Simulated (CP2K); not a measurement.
# NEXAFS of guanidinium from linear-response TDDFT

Where do the core excitations of guanidinium lie (C K edge), and which settings decide that?

Program: CP2K 2026.2. Level of theory: linear-response TDDFT with core-valence separation, all-electron GAPW. Results are calculated unless marked as measured.

## Step 1: Starting point

Bond lengths: N1–C2 1.328 Å, C2–N3 1.328 Å, C2–N4 1.328 Å, N1–H5 1.012 Å, N1–H6 1.012 Å, N3–H7 1.012 Å, N3–H8 1.012 Å, N4–H9 1.012 Å, N4–H10 1.012 Å. Angles: N1–C2–N3 120.0°, N1–C2–N4 120.0°, N3–C2–N4 120.0°, C2–N1–H5 121.6°, C2–N1–H6 121.6°, H5–N1–H6 116.9°, C2–N3–H7 121.6°, C2–N3–H8 121.6°, H7–N3–H8 116.9°, C2–N4–H9 121.6°, C2–N4–H10 121.6°, H9–N4–H10 116.9°.

## Step 2: Relaxing the start structure

The start structure is a rough guess, built from the bonding pattern.

File run.inp:

```
&GLOBAL
  PROJECT mol
  RUN_TYPE GEO_OPT
  PRINT_LEVEL LOW
  PREFERRED_DIAG_LIBRARY SCALAPACK
&END GLOBAL
&MOTION
  &GEO_OPT
    OPTIMIZER BFGS
    MAX_ITER 60
    MAX_FORCE 6.0E-4
    MAX_DR 6.0E-3
    RMS_DR 3.0E-3
  &END GEO_OPT
&END MOTION
&FORCE_EVAL
  &DFT
    BASIS_SET_FILE_NAME BASIS_MOLOPT_UZH
    POTENTIAL_FILE_NAME POTENTIAL_UZH
    CHARGE 1
    &MGRID
      CUTOFF 320
      REL_CUTOFF 40
    &END MGRID
    &POISSON
      PERIODIC NONE
      PSOLVER WAVELET
    &END POISSON
    &SCF
      EPS_SCF 1.0E-6
      MAX_SCF 60
    &END SCF
    &XC
      &XC_FUNCTIONAL PBE
      &END XC_FUNCTIONAL
    &END XC
  &END DFT
  &SUBSYS
    &CELL
      ABC 11 11 11
      PERIODIC NONE
    &END CELL
    &TOPOLOGY
      &CENTER_COORDINATES
      &END CENTER_COORDINATES
    &END TOPOLOGY
    &COORD
      N    -0.591900    0.909400    0.765700
      C    -0.000000   -0.000000    0.000000
      N     1.323100   -0.114300    0.006900
      N    -0.731200   -0.795200   -0.772500
      H    -1.598300    1.017000    0.778900
      H    -0.057900    1.527500    1.363300
      H     1.903200    0.479300    0.586200
      H     1.798800   -0.798800   -0.567200
      H    -1.740800   -0.728500   -0.796300
      H    -0.304900   -1.496400   -1.365000
    &END COORD
    &KIND N
      BASIS_SET TZV2P-MOLOPT-PBE-GTH-q5
      POTENTIAL GTH-PBE-q5
    &END KIND
    &KIND C
      BASIS_SET TZV2P-MOLOPT-PBE-GTH-q4
      POTENTIAL GTH-PBE-q4
    &END KIND
    &KIND H
      BASIS_SET TZV2P-MOLOPT-PBE-GTH-q1
      POTENTIAL GTH-PBE-q1
    &END KIND
  &END SUBSYS
&END FORCE_EVAL
```

Started as:

```bash
$ OMP_NUM_THREADS=4 cp2k.psmp -i run.inp -o run.out
```

Numbers of over 12 decimals in the logs are rounded to 6 here.

The program printed:

```text
 [... set-up and first SCF ...]
    13 DIIS/Diag.  0.66E-06    0.5     0.00000034       -38.9004616351 -1.80E-12
  *** SCF run converged in    13 steps ***
  Electronic density on regular grids:        -24.0000000003       -0.0000000003
  Core density on regular grids:               24.9999999986       -0.0000000014
  Total charge density on r-space grids:        0.9999999983
  Total charge density g-space grids:           0.9999999983
  Overlap energy of the core charge distribution:               9.0576e-07
[...]
Total charge density on r-space grids:        0.9999999995
  Total charge density g-space grids:           0.9999999995
  Overlap energy of the core charge distribution:               7.86323e-07
  Self energy of the core charge distribution:                -96.312069
  Core Hamiltonian energy:                                     29.217222
  Hartree energy:                                              39.509511
  Exchange-correlation energy:                                -11.315981
  Total energy:                                               -38.901316
 ENERGY| Total FORCE_EVAL ( QS ) energy [hartree]            -38.901316
```

Wall time 63 s (4 threads of Arm Neoverse V1, shared host); peak memory 0.85 GiB; 2.5 min of CPU time.

The optimisation converged. Bond lengths (Å): N1–C2 1.339, C2–N3 1.341, C2–N4 1.341, N–H 1.014.

## Step 3: C K edge, PBEh(45%), aug-cc-pVDZ

One atom of each bonding pattern is excited: C2 (bonded to 3 N).

File run.inp:

```
&GLOBAL
  PROJECT mol
  RUN_TYPE ENERGY
  PRINT_LEVEL LOW
  PREFERRED_DIAG_LIBRARY SCALAPACK
&END GLOBAL
&FORCE_EVAL
  &DFT
    BASIS_SET_FILE_NAME EMSL_BASIS_SETS
    POTENTIAL_FILE_NAME POTENTIAL
    AUTO_BASIS RI_XAS MEDIUM
    CHARGE 1
    &MGRID
      CUTOFF 300
      REL_CUTOFF 50
      NGRIDS 5
    &END MGRID
    &QS
      METHOD GAPW
    &END QS
    &POISSON
      PERIODIC NONE
      PSOLVER WAVELET
    &END POISSON
    &SCF
      SCF_GUESS ATOMIC
      EPS_SCF 1.0E-07
      MAX_SCF 60
    &END SCF
    &XC
      &XC_FUNCTIONAL
        &HYB_GGA_XC_PBEH
          _BETA 0.45
        &END HYB_GGA_XC_PBEH
      &END XC_FUNCTIONAL
      &HF
        FRACTION 0.45
        &MEMORY
          MAX_MEMORY 6000
        &END MEMORY
      &END HF
    &END XC
    &XAS_TDP
      &DONOR_STATES
        DEFINE_EXCITED BY_INDEX
        ATOM_LIST 2
        STATE_TYPES 1s
        N_SEARCH 4
        LOCALIZE
      &END DONOR_STATES
      TAMM_DANCOFF T
      N_EXCITED 30
      GRID C 150 200
      &KERNEL
        RI_REGION 3
        &XC_FUNCTIONAL
          &HYB_GGA_XC_PBEH
            _BETA 0.45
          &END HYB_GGA_XC_PBEH
        &END XC_FUNCTIONAL
        &EXACT_EXCHANGE
          FRACTION 0.45
        &END EXACT_EXCHANGE
      &END KERNEL
    &END XAS_TDP
    &LOCALIZE
    &END LOCALIZE
  &END DFT
  &SUBSYS
    &CELL
      ABC 12 12 12
      PERIODIC NONE
    &END CELL
    &TOPOLOGY
      &CENTER_COORDINATES
      &END CENTER_COORDINATES
    &END TOPOLOGY
    &COORD
      N    -0.592524    0.933316    0.748487
      C     0.002718   -0.002151   -0.002990
      N     1.340518   -0.101367   -0.008737
      N    -0.745847   -0.831644   -0.745247
      H    -1.602340    1.014800    0.788181
      H    -0.057610    1.556951    1.342404
      H     1.916448    0.503899    0.565499
      H     1.817454   -0.811523   -0.552643
      H    -1.754713   -0.739160   -0.780153
      H    -0.324105   -1.523121   -1.354803
    &END COORD
    &KIND N
      BASIS_SET aug-cc-pVDZ
      POTENTIAL ALL
    &END KIND
    &KIND C
      BASIS_SET aug-cc-pVDZ
      POTENTIAL ALL
    &END KIND
    &KIND H
      BASIS_SET aug-cc-pVDZ
      POTENTIAL ALL
    &END KIND
  &END SUBSYS
&END FORCE_EVAL
```

The program printed:

```text
[banner, memory and clock lines left out]
 [... set-up lines ...]
 [... banner ...]
 TOTAL NUMBERS AND MAXIMUM NUMBERS
  Total number of            - Atomic kinds:                                   3
                             - Atoms:                                         10
                             - Shell sets:                                    62
                             - Shells:                                        66
                             - Primitive Cartesian functions:                110
                             - Cartesian basis functions:                    154
                             - Spherical basis functions:                    146
  Maximum angular momentum of the orbital basis functions:                     2
 SCF PARAMETERS         Density guess:                                    ATOMIC
                        max_scf:                                              60
                        max_scf_history:                                       0
                        max_diis:                                              4
                        eps_scf:                                        1.00E-07
                        eps_scf_history:                                0.00E+00
                        eps_diis:                                       1.00E-01
                        eps_eigval:                                     1.00E-05
                        level_shift [a.u.]:                             0.000000
                        Mixing method:                           DIRECT_P_MIXING
                        No outer SCF
 Extrapolation method: initial_guess
 Number of electrons:                                                         32
 Number of occupied orbitals:                                                 16
 Number of molecular orbitals:                                                16
 Number of orbital functions:                                                146
 Number of independent orbital functions:                                    146
 SCF WAVEFUNCTION OPTIMIZATION
  Step     Update method      Time    Convergence         Total energy    Change
     1 P_Mix/Diag. 0.40E+00    5.3     0.39402545      -202.8106403055 -2.03E+02
     2 P_Mix/Diag. 0.40E+00    1.4     0.23281311      -203.8062348414 -9.96E-01
     3 P_Mix/Diag. 0.40E+00    1.4     0.16641291      -204.4617923482 -6.56E-01
     4 P_Mix/Diag. 0.40E+00    1.3     0.13131084      -204.8889515163 -4.27E-01
     5 P_Mix/Diag. 0.40E+00    1.4     0.09381592      -205.1584825283 -2.70E-01
     6 DIIS/Diag.  0.41E-02    1.4     0.07774552      -205.3251436121 -1.67E-01
     7 DIIS/Diag.  0.54E-03    1.4     0.00089869      -205.5824856113 -2.57E-01
     8 DIIS/Diag.  0.14E-02    1.4     0.00151986      -205.5824805502  5.06E-06
     9 DIIS/Diag.  0.14E-03    1.4     0.00008266      -205.5824867038 -6.15E-06
    10 DIIS/Diag.  0.36E-04    1.4     0.00001721      -205.5824867178 -1.40E-08
    11 DIIS/Diag.  0.22E-05    1.4     0.00000238      -205.5824867200 -2.22E-09
    12 DIIS/Diag.  0.86E-06    1.4     0.00000041      -205.5824867201 -1.31E-11
    13 DIIS/Diag.  0.30E-06    1.4     0.00000034      -205.5824867201 -9.66E-13
    14 DIIS/Diag.  0.73E-07    1.4     0.00000004      -205.5824867201  0.00E+00
  *** SCF run converged in    14 steps ***
  Electronic density on regular grids:        -24.4610056758        7.5389943242
  Core density on regular grids:               33.0000000000       -0.0000000000
  Hard and soft densities (Lebedev):         -155.2699774785     -147.7309830003
  Total Rho_soft + Rho1_hard - Rho1_soft      -32.0000001540
  Total charge density (r-space):               0.9999998460
  Total Rho_soft + Rho0_soft (g-space):         0.9999997988
  Overlap energy of the core charge distribution:               2.23085e-06
  Self energy of the core charge distribution:               -180.974321
  Core Hamiltonian energy:                                    -26.489463
  Hartree energy:                                              64.427674
  Exchange-correlation energy:                                 -6.846401
  Hartree-Fock Exchange energy:                               -12.117593
  GAPW| Exc from hard and soft atomic rho1:                    -8.992823
  GAPW| local Eh = 1 center integrals:                        -34.589561
  Total energy:                                              -205.582487
  !===========================================================================!
  !                              XAS TDP                                      !
  !    Starting TDDFPT driven X-rays absorption spectroscopy calculations     !
  !===========================================================================!
  # Create and initialize the XAS_TDP environment
 LOCALIZE| The spread relative to a set of orbitals is computed
 LOCALIZE| Orbitals to be localized: Those with index between          1 and        4
 LOCALIZE| Spread defined by the Berry phase operator
 LOCALIZE| Optimal unitary transformation generated by Jacobi algorithm
  XAS_TDP| Reference calculation: Restricted Closed-Shell Kohn-Sham
  XAS_TDP| Tamm-Dancoff Approximation (TDA): On
  XAS_TDP| Transition Dipole Representation: VELOCITY
  XAS_TDP| EPS_PGF_XAS: 1.0E-05 (= EPS_PGF_ORB)
  XAS_TDP| EPS_FILTER: 1.0E-10
  XAS_TDP| Radial Grid(s) Info: Kind,  na,  nr
                                   C, 150, 200
  XAS_TDP| RI Region's Radius:  3.00 Ang
  XAS_TDP| XC Kernel Functional(s) used for the kernel:
 [... set-up lines ...]
  XAS_TDP| Exact Exchange Kernel: Yes
  EXACT_EXCHANGE| Scale: 0.450
  EXACT_EXCHANGE| Potential : Coulomb
  EXACT_EXCHANGE| EPS_SCREENING: 1.0E-08
  XAS_TDP| Overlap matrix occupation:  1.00
  # Localizing core orbitals for better identification
    Spread Functional     sum_in -w_i ln(|z_in|^2)    sum_in w_i(1-|z_in|^2)
                          sum_in w_i(1-|z_in|^2)/n
    Initial Spread (Berry) :                 0.4626913409        0.4619396629
                                             0.1154849157
    Localization by iterative Jacobi rotation
    Localization  for spin   1 converged in      2 iterations
    Spread Functional     sum_in -w_i ln(|z_in|^2)    sum_in w_i(1-|z_in|^2)
                          sum_in w_i(1-|z_in|^2)/n
    Total Spread (Berry) :                   0.3111259238        0.3108092662
                                             0.0777023165
  # Diagonalize localized MOs wrt the KS matrix in the subspace of each excited
    atom for better donor state identification.
  # Assign the relevant subset of the    4  lowest energy MOs to excited atoms
                    Associated    Associated        Distance to   MO spread (Ang^2)
  Spin  MO index    atom index     atom kind    MO center (Ang)   -w_i ln(|z_ij|^2)
     1         4             2             C          1.223E-06           2.755E-02
  # Integrating the xc kernel on the atomic grids ...
      Excited atom, natoms in RI_REGION:
                 2                   10
  # Computing the RI 3-center Coulomb integrals ...
  # Computing the RI 3-center Exchange integrals for batch    1(/   1) of 1 atoms of kind: C
  # Start of calculations for donor state of type 1s for atom   2 of kind C
    The following localized MO(s) have been associated with the donor state(s)
    based on the overlap with the components of a minimal STO basis:
                                             Spin   MO index     overlap(sum)
                                                1          4          1.00526
    The next best overlap for spin 1 is 0.00000 for MO with index    1
    Mulliken population analysis retricted to the associated MO(s) yields:
                                                  Spin  MO index     charge
                                                     1         4      1.006
    Calculations done:
    First singlet XAS excitation energy (eV):                284.518185
  !===========================================================================!
  !     End of TDDFPT driven X-rays absorption spectroscopy calculations      !
  !===========================================================================!
 ENERGY| Total FORCE_EVAL ( QS ) energy [hartree]           -205.582487
```

Wall time 28 s (4 threads); peak memory 1.6 GiB.

146 basis functions. The leading line of an atom is its first one with 35 % of the strongest within 2.5 eV of its lowest line over the strength cut. The first lines with a strength over 0.0015, states within 0.01 eV together:

| atom | energy (eV) | states | strength, one atom |
| --- | --- | --- | --- |
| C2 (bonded to 3 N) | 284.52 | 1 | 0.0836 |
|  | 290.17 | 2 | 0.0481 |
|  | 290.53 | 2 | 0.0028 |
|  | 293.17 | 1 | 0.0072 |
|  | 293.20 | 1 | 0.0072 |
|  | 293.82 | 1 | 0.0042 |
|  | 293.85 | 1 | 0.0043 |

On this uncorrected scale the thresholds (GW2X ionisation energy less its shift, from the run below) lie at C2 295.8 eV; lines above them are discretised continuum.

Broadened with Gaussians of full width 0.5 eV, alike atoms added (oscillator strength per eV; rows of zeros left out):

| E (eV) | sum |
| --- | --- |
| 284.00 | 0.008 |
| 284.25 | 0.071 |
| 284.50 | 0.156 |
| 284.75 | 0.087 |
| 285.00 | 0.012 |
| 289.50 | 0.001 |
| 289.75 | 0.013 |
| 290.00 | 0.065 |
| 290.25 | 0.087 |
| 290.50 | 0.033 |
| 290.75 | 0.006 |
| 291.00 | 0.001 |
| 292.75 | 0.003 |
| 293.00 | 0.019 |
| 293.25 | 0.027 |
| 293.50 | 0.014 |
| 293.75 | 0.016 |
| 294.00 | 0.015 |
| 294.25 | 0.017 |
| 294.50 | 0.014 |
| 294.75 | 0.004 |
| 295.00 | 0.002 |
| 295.25 | 0.008 |
| 295.50 | 0.008 |
| 295.75 | 0.005 |
| 296.00 | 0.031 |
| 296.25 | 0.081 |
| 296.50 | 0.054 |
| 296.75 | 0.009 |
| 297.25 | 0.001 |
| 297.50 | 0.007 |

## Step 4: GW2X correction, C K edge

Changed: GW2X switched on. The orbitals of the earlier run with this functional and basis are copied in, so most of the SCF is skipped.

run.inp: that of step 3 with these lines changed.

```diff
@@ -25,3 +25,3 @@
     &SCF
-      SCF_GUESS ATOMIC
+      SCF_GUESS RESTART
       EPS_SCF 1.0E-07
@@ -64,2 +64,4 @@
       &END KERNEL
+      &GW2X
+      &END GW2X
     &END XAS_TDP
```

The program printed:

```text
 [... SCF ...]
 Total energy:                                              -205.582487
 [...]
  # Start of calculations for donor state of type 1s for atom   2 of kind C
    The following localized MO(s) have been associated with the donor state(s)
    based on the overlap with the components of a minimal STO basis:
                                             Spin   MO index     overlap(sum)
                                                1          4          1.00526
    The next best overlap for spin 1 is 0.00000 for MO with index    1
    Mulliken population analysis retricted to the associated MO(s) yields:
                                                  Spin  MO index     charge
                                                     1         4      1.006
    - GW2X correction for donor MO with spin  1 and MO index    4:
                             iteration                convergence (eV)
                                     1                       11.388348
                                     2                        1.173163
                                     3                        0.006251
      Final GW2X shift for this donor MO (eV):   6.516654
    Calculations done:
    First singlet XAS excitation energy (eV):                291.034839
    Ionization potentials for XPS (GW2X):                    302.343526
  !===========================================================================!
  !     End of TDDFPT driven X-rays absorption spectroscopy calculations      !
  !===========================================================================!
 ENERGY| Total FORCE_EVAL ( QS ) energy [hartree]           -204.553655
```

It took 11 s on 4 threads; peak memory 1.5 GiB; 27 s of CPU time.

The closing ENERGY line (-204.554 Ha) differs from the SCF total energy (-205.582 Ha); it is printed after the GW2X step and isn't used here.

Against PBEh(45%) in aug-cc-pVDZ, the leading line moves by +6.52 eV, to 291.04 eV.

| atom | GW2X shift (eV) | core ionisation energy (eV) | leading line (eV) | term value (eV) |
| --- | --- | --- | --- | --- |
| C2 | 6.52 | 302.34 | 291.04 | 11.30 |

## Step 5: Another functional, C K edge

Changed: functional from PBEh(45%) to PBEh(60%).

run.inp: that of step 3 with these lines changed.

```diff
@@ -32,3 +32,3 @@
         &HYB_GGA_XC_PBEH
-          _BETA 0.45
+          _BETA 0.60
         &END HYB_GGA_XC_PBEH
@@ -36,3 +36,3 @@
       &HF
-        FRACTION 0.45
+        FRACTION 0.6
         &MEMORY
@@ -57,3 +57,3 @@
           &HYB_GGA_XC_PBEH
-            _BETA 0.45
+            _BETA 0.60
           &END HYB_GGA_XC_PBEH
@@ -61,3 +61,3 @@
         &EXACT_EXCHANGE
-          FRACTION 0.45
+          FRACTION 0.6
         &END EXACT_EXCHANGE
```

The program printed:

```text
 [... SCF ...]
 Total energy:                                              -205.595467
 [...]
  # Start of calculations for donor state of type 1s for atom   2 of kind C
    The following localized MO(s) have been associated with the donor state(s)
    based on the overlap with the components of a minimal STO basis:
                                             Spin   MO index     overlap(sum)
                                                1          4          1.00421
    The next best overlap for spin 1 is 0.00000 for MO with index    1
    Mulliken population analysis retricted to the associated MO(s) yields:
                                                  Spin  MO index     charge
                                                     1         4      1.005
    Calculations done:
    First singlet XAS excitation energy (eV):                288.001322
  !===========================================================================!
  !     End of TDDFPT driven X-rays absorption spectroscopy calculations      !
  !===========================================================================!
 ENERGY| Total FORCE_EVAL ( QS ) energy [hartree]           -205.595467
```

Wall time 29 s (4 threads); peak memory 1.6 GiB; 77 s of CPU time.

Against PBEh(45%) in aug-cc-pVDZ, the leading line moves by +3.48 eV, to 288.00 eV; the strength of C2's goes from 0.0836 to 0.0917. The next line of C2 over the strength cut lies 6.81 eV higher, against 5.65.

(Part 1 of 2 ends here.)

[Banner, clock and machine lines of the logs are left out without a mark of their own.]

[Logs are printed without paths, hosts, clocks, repeated set-up lines and the standing remarks that a program may print on its own settings, such as how far it seeks lower states.]

[Hosts, paths, dates, database ids (printed as entryN), source tags and the programs' standing remarks are cut or masked in the printed files.]
